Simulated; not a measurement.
# VBr3 monolayer in a perpendicular field, part 3 of 5

Wanted: the out-of-plane response of the VBr3 monolayer. A positive field points along +c.

Plane-wave DFT, PBE+U-D3(BJ), built-in PAW.

So far. Step 3 (Atoms held, field 0): The gap is 1.83 eV, with the valence edge 6.89 eV and the conduction edge 5.06 eV under the upper vacuum level. Step 4 (Atoms held, field 0.03 V/Å): The dipole is 0.0275 e·Å, and the gap 1.827 eV.

## 5. Single point, field -0.03 V/Å

input.yaml reads:

```yaml
crystal:
  lattice:
    - [6.469739054, 0.0, 0.0]
    - [-3.234869527, 5.6029583766, 0.0]
    - [0.0, 0.0, 20.9253092582]
  atoms:
    - { symbol: Br, position: [0.6535887221, 0.0, 0.4301011703], spin: -0.05 }
    - { symbol: Br, position: [0.0, 0.6535887221, 0.4301011703], spin: -0.05 }
    - { symbol: Br, position: [0.3464112779, 0.3464112779, 0.4301011703], spin: -0.05 }
    - { symbol: V, position: [0.3333333333, 0.6666666667, 0.5], spin: 1.93 }
    - { symbol: V, position: [0.6666666667, 0.3333333333, 0.5], spin: 1.93 }
    - { symbol: Br, position: [0.3464112779, 0.0, 0.5698988297], spin: -0.05 }
    - { symbol: Br, position: [0.0, 0.3464112779, 0.5698988297], spin: -0.05 }
    - { symbol: Br, position: [0.6535887221, 0.6535887221, 0.5698988297], spin: -0.05 }
magnetization:
  spin_polarized: true
kpoints:
  mp_grid: { grid: [12, 12, 1] }
  band_path:
    path: [[0, 0, 0], [0.5, 0, 0], [0.33333333, 0.33333333, 0], [0, 0, 0]]
    npoints: 16
hamiltonian:
  xc: pbe
  dispersion: d3bj
  hubbard: { sites: [{ species: V, l: d, u_eff: 4.0 }] }
scf:
  occupations: { method: fermi_dirac, width: 0.05 }
  convergence: { dr2_threshold: 1.0e-10 }
efield:
  axis: 3
  dipole_correction: true
  ramp_position: 0.97
  ramp_width: 0.06
  amplitude: -0.03
output:
  write_potential: true
  write_density: true
  volumetric_format: npy
```

On the command line:

```console
> dft run input.yaml --threads 4 --pin off --max-ram 12288MiB --backend cpu --events-out ev --progress --plain --runs-dir out
```

Numbers of over 12 decimals in the logs are rounded to 6 here.

Log:

```text
[...]
Crystal: 8 atoms, lattice volume = 758.536 Å³
Basis set: ecut = 420 eV, 14829 PW (Γ)
Bands: 45, of which v1, the nominal top of the filled ones, is band 34 counted from 1 (33 counted from 0)
Symmetry: 6 space group operations
k-points: 19 of 144 (time reversal used)
[...]
Starting moments: Σ|m| = 4.16 μB on 8 of 8 sites
[...]
k-point 1 ↑: bands = [... 30 lower, -4.7871, -4.5706, -4.1744, -4.1557, -3.9365, -3.8667, -2.0130, -1.9114, ... 7 higher]
  k-point 2 ↑: bands = [... 30 lower, -4.7544, -4.4736, -4.2308, -4.1603, -4.0920, -3.8591, -1.9880, -1.8903, ... 7 higher]
  k-point 18 ↓: bands = [... 30 lower, -4.2399, -4.2399, -0.7593, -0.7593, -0.0919, 0.0995, 0.0995, 0.1150, ... 7 higher]
Occupation matrices written to <dir>
[key lines of the parts left out:]
SCF converged after 31 iterations
Magnetization: 4.0000 μB (36.0000 up, 32.0000 down)
Free energy (F): -22527.920232 eV
Fermi energy:    -2.905913 eV
Dipole field:    D = -0.006552 V/Å  (p = -0.027466 e·Å, saw-weighted, corrected)
```

The job ended after 7.7 min (4 threads of Arm Neoverse V1, shared host; peak memory 5.5 GiB).

The dipole is -0.0275 e·Å, and the gap 1.827 eV.

## 6. Atoms held, field 0.15 V/Å

input.yaml: that of step 5 with these lines changed.

```diff
@@ -31,5 +31,5 @@
   dipole_correction: true
-  ramp_position: 0.97
-  ramp_width: 0.06
-  amplitude: -0.03
+  ramp_position: 0.9474
+  ramp_width: 0.1051
+  amplitude: 0.15
 output:
```

Log:

```text
[...]
Crystal: 8 atoms, lattice volume = 758.536 Å³
Basis set: ecut = 420 eV, 14829 PW (Γ)
Bands: 45, of which v1, the nominal top of the filled ones, is band 34 counted from 1 (33 counted from 0)
Symmetry: 6 space group operations
k-points: 19 of 144 (time reversal used)
[...]
Starting moments: Σ|m| = 4.16 μB on 8 of 8 sites
[...]
k-point 1 ↑: bands = [... 30 lower, -4.7876, -4.5707, -4.1762, -4.1581, -3.9350, -3.8658, -2.0136, -1.9120, ... 7 higher]
  k-point 2 ↑: bands = [... 30 lower, -4.7548, -4.4737, -4.2325, -4.1665, -4.0867, -3.8584, -1.9885, -1.8908, ... 7 higher]
  k-point 18 ↓: bands = [... 30 lower, -4.2387, -4.2387, -0.7597, -0.7597, -0.0924, 0.0989, 0.0989, 0.1146, ... 7 higher]
Occupation matrices written to <dir>
[key lines of the parts left out:]
SCF converged after 30 iterations
Magnetization: 4.0000 μB (36.0000 up, 32.0000 down)
Free energy (F): -22527.930120 eV
Fermi energy:    -2.905937 eV
Dipole field:    D = 0.032763 V/Å  (p = 0.137341 e·Å, saw-weighted, corrected)
```

It took 7.7 min on 4 threads; peak memory 5.5 GiB; 30 min of CPU time.

The dipole is 0.137 e·Å, and the gap 1.826 eV.

## 7. Atoms held, field 0.25 V/Å

input.yaml: that of step 6 with these lines changed.

```diff
@@ -33,3 +33,3 @@
   ramp_width: 0.1051
-  amplitude: 0.15
+  amplitude: 0.25
 output:
```

Log:

```text
[...]
Crystal: 8 atoms, lattice volume = 758.536 Å³
Basis set: ecut = 420 eV, 14829 PW (Γ)
Bands: 45, of which v1, the nominal top of the filled ones, is band 34 counted from 1 (33 counted from 0)
Symmetry: 6 space group operations
k-points: 19 of 144 (time reversal used)
[...]
Starting moments: Σ|m| = 4.16 μB on 8 of 8 sites
[...]
k-point 1 ↑: bands = [... 30 lower, -4.7886, -4.5711, -4.1798, -4.1627, -3.9326, -3.8643, -2.0148, -1.9132, ... 7 higher]
  k-point 2 ↑: bands = [... 30 lower, -4.7558, -4.4741, -4.2359, -4.1763, -4.0786, -3.8573, -1.9897, -1.8920, ... 7 higher]
  k-point 18 ↓: bands = [... 30 lower, -4.2367, -4.2367, -0.7607, -0.7607, -0.0936, 0.0977, 0.0977, 0.1136, ... 7 higher]
Occupation matrices written to <dir>
[key lines of the parts left out:]
SCF converged after 28 iterations
Magnetization: 4.0000 μB (36.0000 up, 32.0000 down)
Free energy (F): -22527.948433 eV
Fermi energy:    -2.906143 eV
Dipole field:    D = 0.054613 V/Å  (p = 0.228936 e·Å, saw-weighted, corrected)
```

Run time: 7.7 min. Hardware: 4 threads; peak memory 5.5 GiB.

The dipole is 0.229 e·Å, and the gap 1.824 eV.

## 8. Single point, field -0.25 V/Å

input.yaml: that of step 7 with these lines changed.

```diff
@@ -33,4 +33,6 @@
   ramp_width: 0.1051
-  amplitude: 0.25
+  amplitude: -0.25
 output:
+  dos: { projected: true, e_range: [-6, 5] }
+  bader: true
   write_potential: true
@@ -38 +40,2 @@
   volumetric_format: npy
+  elf: true
```

Log:

```text
[...]
Crystal: 8 atoms, lattice volume = 758.536 Å³
Basis set: ecut = 420 eV, 14829 PW (Γ)
Bands: 45, of which v1, the nominal top of the filled ones, is band 34 counted from 1 (33 counted from 0)
Symmetry: 6 space group operations
k-points: 19 of 144 (time reversal used)
[...]
Starting moments: Σ|m| = 4.16 μB on 8 of 8 sites
[...]
0     Br     -0.5253     0.0004    -0.0238
     1     Br     -0.5253     0.0004    -0.0238
     2     Br     -0.5253     0.0004    -0.0238
     3      V      1.6098     0.0012     2.0621
     4      V      1.6097     0.0012     2.0621
     5     Br     -0.5479     0.0004    -0.0175
     6     Br     -0.5479     0.0004    -0.0175
     7     Br     -0.5479     0.0004    -0.0175
  estimated error of the sums over rays = 4.8e-4 e
[key lines of the parts left out:]
SCF converged after 28 iterations
Magnetization: 4.0000 μB (36.0000 up, 32.0000 down)
Free energy (F): -22527.948433 eV
Fermi energy:    -2.906551 eV
Dipole field:    D = -0.054614 V/Å  (p = -0.228936 e·Å, saw-weighted, corrected)
```

Run time: 7.2 min. Hardware: 4 threads; peak memory 5.5 GiB.

The dipole is -0.229 e·Å, and the gap 1.824 eV.

## 9. Response, atoms held

This step: plane-wave DFT, PBE+U-D3(BJ), built-in PAW; response to a field along the normal, atoms held.

The dipoles give the slope, and the difference of two potentials shows where the field is screened.

Numbers from this step:

* equivalent conductor thickness p/(ε₀AE): 4.570 Å
* distance between the outer atoms: 2.925 Å

Table of dipole of the cell by applied field:

```
applied field (V/Å)  dipole of the cell (e·Å)
             -0.250                    -0.229
             -0.030                   -0.0275
              0.000                   -2.0e-6
              0.030                    0.0275
              0.150                     0.137
              0.250                     0.229
```

The total moment stays at 4 μB for applied field from -0.25 to 0.25 V/Å.

Local field over the applied field, running mean. From the potentials at -0.03 and 0.03 V/Å; running mean over 2.5 Å. Local field over applied field against z:

z (Å), local field over applied field and a bar from the least value:
```
     4.07      1.000 ##############################
     4.50      0.999 ##############################
     4.94      0.998 ##############################
     5.38      0.994 ##############################
     5.81      0.985 #############################
     6.25      0.960 #############################
     6.68      0.905 ###########################
     7.12      0.805 #######################
     7.56      0.668 ###################
     7.99      0.518 #############
     8.43      0.369 ########
     8.86      0.248 ####
     9.30      0.176 #
     9.74      0.146 
    10.17      0.133 
    10.75      0.133 
    11.19      0.146 
    11.63      0.176 #
    12.06      0.248 ####
    12.50      0.369 ########
    12.93      0.518 #############
    13.37      0.668 ###################
    13.80      0.805 #######################
    14.24      0.905 ###########################
    14.68      0.960 #############################
    15.11      0.985 #############################
    15.55      0.994 ##############################
    15.98      0.998 ##############################
    16.42      0.999 ##############################
    16.86      1.000 ##############################
```

Electrons, planar mean, per unit field. Induced electron density against z:

```
z (Å)  induced electron density (e/Å³ per V/Å)
  4.5                                   2.3e-6
  5.0                                   8.4e-6
  5.5                                   3.0e-5
  6.0                                   1.0e-4
  6.5                                   3.2e-4
  7.0                                   9.0e-4
  7.5                                  0.00222
  8.0                                  0.00361
  8.5                                  0.00219
  9.0                                   8.7e-4
  9.5                                  -2.0e-4
 10.0                                 -0.00125
 10.5                                   1.0e-4
 11.0                                  0.00130
 11.5                                  -6.0e-5
 12.0                                  -9.7e-4
 12.5                                 -0.00254
 13.0                                 -0.00349
 13.5                                 -0.00197
 14.0                                  -7.8e-4
 14.5                                  -2.7e-4
 15.0                                  -8.4e-5
 15.5                                  -2.5e-5
 16.0                                  -6.9e-6
 16.5                                  -1.9e-6
```

By hand: between -0.03 and 0.03 V/Å the dipole changes by 0.05493 e·Å, a slope of 0.9155 e·Å²/V. A perfect conductor of thickness t has p = ε₀AEt, so t = 180.95 × 0.9155 / 36.250 = 4.57 Å (e/ε₀ = 180.95 V·Å, A in Å²).

The induced dipole is that of a conductor 4.57 Å thick.

(Part 3 of 5 ends here.)

[Logs are printed without paths, hosts, clocks, repeated set-up lines and the standing remarks that a program may print on its own settings, such as how far it seeks lower states.]

[Hosts, paths, dates, database ids (printed as entryN), source tags and the programs' standing remarks are cut or masked in the printed files.]

[Maps of the electrostatic potential energy from the program leave out the sawtooth potential of an applied field or a dipole correction, so their vacuum need not be flat; planar profiles and work functions include it.]
